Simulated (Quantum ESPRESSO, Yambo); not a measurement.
# MoSeS (2H monolayer (Janus)): G0W0 with Yambo, start to end, part 3 of 3

How does a plane-wave GW calculation on MoSeS (2H monolayer (Janus)) run from the first input to the gap?

Quantum ESPRESSO 7.5 and Yambo 5.3.0; PBE and many-body steps on it, plane waves. Known limits of the many-body steps: not at the basis limit; no spin-orbit coupling.

So far. Step 3 (Bands along the symmetry lines): The gap is 1.560 eV, as in the run before at this level. Step 4 (Empty states on the mesh, 6×6×1 mesh, 101 bands): On this mesh the gap is 1.560 eV.

### 6. Screening and self-energy, 6×6×1 mesh, 101 bands, screening to 108.8 eV

Now the one-shot GW correction: screening in the RPA, then the self-energy of the levels asked for.

This step: G0W0 on PBE, plane waves, norm-conserving pseudopotentials.

gw1.in

```
HF_and_locXC
gw0
dyson
ppa
em1d
rim_cut
rim_w
RandQpts= 3000000
RandGvec= 100 RL
CUTGeo= "slab z"
RandGvecW= 9 RL
EXXRLvcs= 104 Ry
VXCRLvcs= 416 Ry
Chimod= "HARTREE"
% BndsRnXp
 1 | 101 |
%
NGsBlkXp= 8 Ry
% LongDrXp
 1 | 1 | 0 |
%
% GbndRnge
 1 | 101 |
%
DysSolver= "n"
ExtendOut
PPAPntXp= 27.21138 eV
% QPkrange
 1 | 1 | 21 | 24 |
 7 | 7 | 21 | 24 |
%
```

The run is started by

```bash
OMP_NUM_THREADS=1 mpirun -n 4 yambo -F gw1.in -J gw1 -C gw1 > gw1.log
```

What it wrote:

```text
 Yambo, version 5.3.0

 [02] CORE Variables Setup
 =========================

  [... cell, symmetries and grids as in the set-up ...]

  [02.05] Energies & Occupations
  ==============================

  [X] === General ===
  [X] Electronic Temperature                        :  0.000000  0.000000 [eV K]
  [X] Bosonic    Temperature                        :  0.000000  0.000000 [eV K]
  [X] Finite Temperature mode                       : no
  [X] El. density                                   :  0.30025E+24 [cm-3]
  [X] Fermi Level                                   :  1.149714 [eV]

  [X] === Gaps and Widths ===
  [X] Conduction Band Min                           :  1.559727 [eV]
  [X] Valence Band Max                              :  0.000000 [eV]
  [X] Filled Bands                                  :  22
  [X] Empty Bands                                   :   23  101
  [X] Direct Gap                                    :  1.565665 [eV]
  [X] Direct Gap localized at k                     :   7
  [X] Indirect Gap                                  :  1.559727 [eV]
  [X] Indirect Gap between kpts                     :   1   7
  [X] Last valence band width                       :  0.883111 [eV]
  [X] 1st conduction band width                     :  1.241595 [eV]

 [03] Transferred momenta grid and indexing
 ==========================================

 IBZ Q-points                                      :   7
 BZ  Q-points                                      :   36

 K/Q-points units:
 rlu = crystal or reduced units; cc = cartesian coordinates; iku = interal k-units

 Q [1]          [rlu]:  0.000000  0.000000  0.000000
 Q [2]          [rlu]:  0.10586E-16  0.16667       0.0000
 Q [3]          [rlu]:  0.21172E-16  0.33333       0.0000
 Q [4]          [rlu]: -0.31758E-16 -0.50000       0.0000
 Q [5]          [rlu]:  0.166667  0.166667  0.000000
 Q [6]          [rlu]:  0.166667  0.333333  0.000000
 Q [7]          [rlu]:  0.333333  0.333333  0.000000

 [04] Coloumb potential Random Integration (RIM)
 ===============================================

 Performing RIM of v_slab

  [04.01] RIM initialization
  ==========================

  * Diagonal components only detected *

  8 x (sBL volume)        :  0.055738 [a.u.]
  sBZ random points       :  3000000
  Points outside the sBZ  :  24001124
  RL volume               :  0.250822 [a.u.]
  Integrated volume       :  0.250811 [a.u.]

  [04.02] RIM integrals
  =====================

  Gamma point sphere radius             :  0.046200 [a.u.]
  Points outside the sphere             :  2398760
  [Int_sBZ(q=0) 1/q^2]*(Vol_sBZ)^(-1/3) =:  7.607759
                                 should be <:  7.795600

  Summary of Coulomb integrals for non-metallic bands |Q|[au] RIM/Bare

  Q [1] 0.100000E-4 0.975904 * Q [2] 0.196760 1.061153
  Q [5] 0.340798 1.039458 * Q [3] 0.393519 1.032010
  Q [6] 0.520577 1.019573 * Q [4] 0.590279 1.015583
  Q [7] 0.681596 1.011505
  Non-periodic chartesian directions : none
  Optical renormalization            :  30.23562 [au]
  Polarizability dimension           : length

 [05] Coloumb potential CutOffslab
 =================================

 Cut directionsZ
 Slab Cutoff:Z
 Symmetry test passed : yes

 [06] Dipoles
 ============

  [06.01] Setup: observables and procedures
  =========================================

  [WARNING] [x,Vnl] slows the Dipoles computation. To neglect it rename the ns.kb_pp file

 [07] Dynamic Dielectric Matrix (PPA)
 ====================================

 [WR./gw1//ndb.pp]---------------------------------------------------------------
  Brillouin Zone Q/K grids (IBZ/BZ)                :    7   36    7   36
  RL vectors                                       :  21345 [WF]
  Coulomb cutoff potential                         : slab z
  Electronic Temperature                           :  0.000000 [K]
  Bosonic    Temperature                           :  0.000000 [K]
  PPA    diel. fun.  energies                      : Perdew, Burke & Ernzerhof(X)+Perdew, Burke & Ernzerhof(C)
  wavefunctions                                    : Perdew, Burke & Ernzerhof(X)+Perdew, Burke & Ernzerhof(C)
  Global Gauge                                     : length
  X matrix size                                    :   393
  X band range                                     :    1  101
  X e/h energy range                               : -1.000000 -1.000000 [eV]
  X Time ordering                                  : R
  X Hxc Kernel                                     : HARTREE
  X Drude frequency                                :  0.000000  0.000000
  X poles                                          :  100.0000 [o/o]
  RL vectors in the sum                            :  21345
  [r,Vnl] included                                 : yes
  Field direction                                  :  0.707107E-5  0.707107E-5   0.00000
  BZ energy Double Grid                            : no
  BZ energy DbGd points                            : 0
  BZ Q point size factor                           : -1.000000
  X Optical Averaged directions                    : none

 [08] Local Exchange-Correlation + Non-Local Fock
 ================================================

 [VXC] Plane waves :  141473
 [EXS] Plane waves :  17607

 QP @ state[ 1 ] K range:  1  1
 QP @ state[ 1 ] b range:  21  24
 QP @ state[ 2 ] K range:   7   7
 QP @ state[ 2 ] b range:  21  24

 [xc] Functional : Perdew, Burke & Ernzerhof(X)+Perdew, Burke & Ernzerhof(C)
 [xc] LIBXC used to calculate xc functional
  PP Number of Atomic Species                      :  3
  NLCC RL compoments                               :  141473
  PP Number of Atomic Species                      :  3
  NLCC RL compoments                               :  141473

 [xc] E_xc :  -35.40891 [Ha]
      E_xc :  -70.81782 [Ry]

  Local XC kind (lXC) : Perdew, Burke & Ernzerhof(X)+Perdew, Burke & Ernzerhof(C)
  Non-Local XC kind (nlXC) : Hartree-Fock

  Corrections @ K [1] :  [eV]
 <21|nlXC|21> = -18.02030  0.31487E-17 <21|lXC|21> = -16.63569 -0.75527E-15
 <22|nlXC|22> = -16.25664 -0.10100E-17 <22|lXC|22> = -15.27089  0.000000
 <23|nlXC|23> = -11.36140 -0.30221E-17 <23|lXC|23> = -15.76189  0.000000
 <24|nlXC|24> = -11.36138 -0.14694E-17 <24|lXC|24> = -15.76189 -0.18882E-15

  Corrections @ K [7] :  [eV]
 <21|nlXC|21> = -17.84283  0.12856E-16 <21|lXC|21> = -14.94060 -0.18882E-15
 <22|nlXC|22> = -16.80335 -0.13687E-17 <22|lXC|22> = -16.37047  0.47204E-16
 <23|nlXC|23> = -13.43357 -0.25080E-17 <23|lXC|23> = -17.55880  0.18882E-15
 <24|nlXC|24> = -10.74402 -0.15812E-17 <24|lXC|24> = -15.54069 -0.70806E-16

  [08.01] Hartree-Fock occupations report
  =======================================

  [Hartree-Fock] === General ===
  [Hartree-Fock] Electronic Temperature             :  0.000000  0.000000 [eV K]
  [Hartree-Fock] Bosonic    Temperature             :  0.000000  0.000000 [eV K]
  [Hartree-Fock] Finite Temperature mode            : no
  [Hartree-Fock] El. density                        :  0.30025E+24 [cm-3]
  [Hartree-Fock] Fermi Level                        :  1.149714 [eV]

  [Hartree-Fock] === Gaps and Widths ===
  [Hartree-Fock] Conduction Band Min                :  1.733087 [eV]
  [Hartree-Fock] Valence Band Max                   : -0.241154 [eV]
  [Hartree-Fock] Filled Bands                       :  22
  [Hartree-Fock] Empty Bands                        :   23  101
  [Hartree-Fock] Direct Gap                         :  2.322815 [eV]
  [Hartree-Fock] Direct Gap localized at k          :   5
  [Hartree-Fock] Indirect Gap                       :  1.974241 [eV]
  [Hartree-Fock] Indirect Gap between kpts          :   2   5
  [Hartree-Fock] Last valence band width            :  0.744588 [eV]
  [Hartree-Fock] 1st conduction band width          :  5.468732 [eV]

 [09] Dyson equation: Newton solver
 ==================================

  [09.01] RIM-W interpolation
  ===========================

  [WARNING] RIM-W works only for 2D semiconductors with slab cutoff
  Found compatible q grid: 2D
  q_min[ 1 ]:  0.16667      0.54267E-11   0.0000     [rlu]
   0.166667  0.083333  0.000000 [iku]
  q_min[ 2 ]:  0.10586E-16  0.16667       0.0000     [rlu]
   0.17753E-10  0.16667       0.0000     [iku]
  G-vectors :   9
  G-vectors loaded:   63
  Number of interpolated frequencies:  2

  Evaluating coefficients q = 0
  Evaluating coefficients q = 0

  [09.02] RIM-W integrals
  =======================

  8 x (sBL volume)        :  0.055738 [a.u.]
  sBZ random points       :  3000000
  Points outside the sBZ  :  24001124
  RL volume               :  0.250822 [a.u.]
  Integrated volume       :  0.250811 [a.u.]

  [09.03] RIM integrals
  =====================

  Comparison between head Wc = W - v averages: < Wc > [au] RIM-W/RIM

   < -Wc [Q = 1] > 0.426471E-1 0.648881E-4 * < -Wc [Q = 2] > 0.005442 0.005234
   < -Wc [Q = 3] > 0.950011E-3 0.931201E-3 * < -Wc [Q = 4] > 0.320520E-3 0.317105E-3
   < -Wc [Q = 5] > 0.001384 0.001350 * < -Wc [Q = 6] > 0.453028E-3 0.447857E-3
   < -Wc [Q = 7] > 0.215965E-3 0.214501E-3

  Comparison between head Wc = W - v averages: < Wc > [au] RIM-W/RIM

   < -Wc [G = 1,G`=0] > 0.426471E-1 0.648881E-4 * < -Wc [G = 2,G`=0] >-0.002815 0.000000
   < -Wc [G = 3,G`=0] >-0.002815 0.000000 * < -Wc [G = 4,G`=0] > 0.220736E-4  0.00000
   < -Wc [G = 5,G`=0] > 0.220753E-4  0.00000 * < -Wc [G = 6,G`=0] > 0.175607E-3  0.00000
   < -Wc [G = 7,G`=0] > 0.175607E-3  0.00000 * < -Wc [G = 8,G`=0] >-0.337398E-4  0.00000
   < -Wc [G = 9,G`=0] >-0.337403E-4  0.00000

 [10] G0W0 (W PPA)
 =================

 [  GW  ] Bands range     :    1  101
 [GW/PPA] G damping       :  0.100000 [eV]

 QP @ state[ 1 ] K range:  1  1
 QP @ state[ 1 ] b range:  21  24
 QP @ state[ 2 ] K range:   7   7
 QP @ state[ 2 ] b range:  21  24

  Sc/G bands                                       :    1  101
  Sc/G damping                                     :  0.100000 ev
  Sc bands terminator                              : no
  Sx RL components                                 :  17607

  QP @ state[ 1 ] K range                          :  1  1
  QP @ state[ 1 ] b range                          :  21  24
  QP @ state[ 2 ] K range                          :   7   7
  QP @ state[ 2 ] b range                          :  21  24
  GF energies kind                                 : Perdew, Burke & Ernzerhof(X)+Perdew, Burke & Ernzerhof(C)
  GF WF`s kind                                     : Perdew, Burke & Ernzerhof(X)+Perdew, Burke & Ernzerhof(C)
  Xs energies kind                                 : Perdew, Burke & Ernzerhof(X)+Perdew, Burke & Ernzerhof(C)
  Xs WF`s kind                                     : Perdew, Burke & Ernzerhof(X)+Perdew, Burke & Ernzerhof(C)

 [14] Game Over & Game summary
```

Hardware: 4 MPI ranks of Arm Neoverse V1, shared host.

This step gave:

```yaml
g0w0_gap_on_the_points_computed: 2.420 eV
starting_gap_on_the_mesh: 1.560 eV
k_of_the_valence_top: 0.3333, 0.3333, 0
k_of_the_conduction_bottom: 0.3333, 0.3333, 0
least_direct_g0w0_gap_on_the_computed_points: 2.420 eV
z_at_the_valence_top: 0.7376
z_at_the_conduction_bottom: 0.7318
```

The gap on the mesh goes from 1.56 eV to 2.42 eV, a correction of +0.86 eV.

Limits: finite bands, cutoff and mesh; no spin-orbit coupling. v1 is the top filled band, c1 the lowest empty one. The levels before and after the correction (eV, zero at the valence-band top of each column):

```csv
,conduction bottom,valence top
Kohn-Sham,1.56,0.00
G0W0,2.42,0.00
```

```csv
,level,energy (eV)
Kohn-Sham,(0.333 0.333 0) v2,-2.089
Kohn-Sham,(0.333 0.333 0) v1,-0.006
Kohn-Sham,(0.333 0.333 0) c1,1.560
Kohn-Sham,(0.333 0.333 0) c2,2.838
G0W0,(0.333 0.333 0) v2,-2.561
G0W0,(0.333 0.333 0) v1,0.000
G0W0,(0.333 0.333 0) c1,2.420
G0W0,(0.333 0.333 0) c2,3.617
```

### 7. Where the time went

Times are wall times on the hardware named with each run, good to a factor of about two.

```csv
step,time,memory (GiB)
ground state,50 s,0.76
bands along the symmetry lines,17 s,0.54
empty states on the mesh,36 s,0.97
```

### 8. What came out

* PBE gap: 1.56 eV, indirect (only 6 meV under the direct gap)
* G0W0 gap on the mesh: 2.42 eV
* GW settings: 6×6×1 mesh, 101 bands, screening to 108.8 eV, Godby-Needs plasmon pole
* known limits: not at the basis limit; no spin-orbit coupling

**Reading.** G0W0 moves the gap on the mesh from 1.56 eV to 2.42 eV (+0.86 eV), with Z of 0.74 and 0.73 at the edges. Only 2 of the mesh's irreducible points were corrected, so a valley elsewhere could overtake. The dearest step here is «screening and self-energy». Against experiment, by G0W0@PBE: the direct gap of 2.42 eV lies +0.66 eV from the measured 1.755 eV (exciton, 77 K, on SiO2/Si, 2021). An exciton line or allowed optical edge lies below the quasiparticle gap by the binding energy; a forbidden edge can push the onset above it. The computed sheet is free-standing; a substrate or cover screens it further and lowers both gap and binding, while the exciton line moves little. The calculation has static nuclei and no excitons; a measured gap holds zero-point and thermal motion, which mostly lowers it. Bands and cutoff are finite, so the gap is not at the basis limit. The miss can reach some tenths of an eV and take either sign; the mesh is an error of its own. In the G0W0 run levels were corrected at 2 k points alone, so a gap called «on the mesh» is the least over those, and an edge elsewhere would be missed. The many-body steps are scalar-relativistic: spin-orbit coupling is not in them.

[Paths, hosts, dates, memory and timing lines, banners, echoed tables and standing remarks are left out of the program output.]

[Logs are printed without paths, hosts, clocks, repeated set-up lines and the standing remarks that a program may print on its own settings, such as how far it seeks lower states.]

[Runs of the session that timed out or met a known fault of the program may be left out.]

[Hosts, paths, dates, database ids (printed as entryN), source tags and the programs' standing remarks are cut or masked in the printed files.]
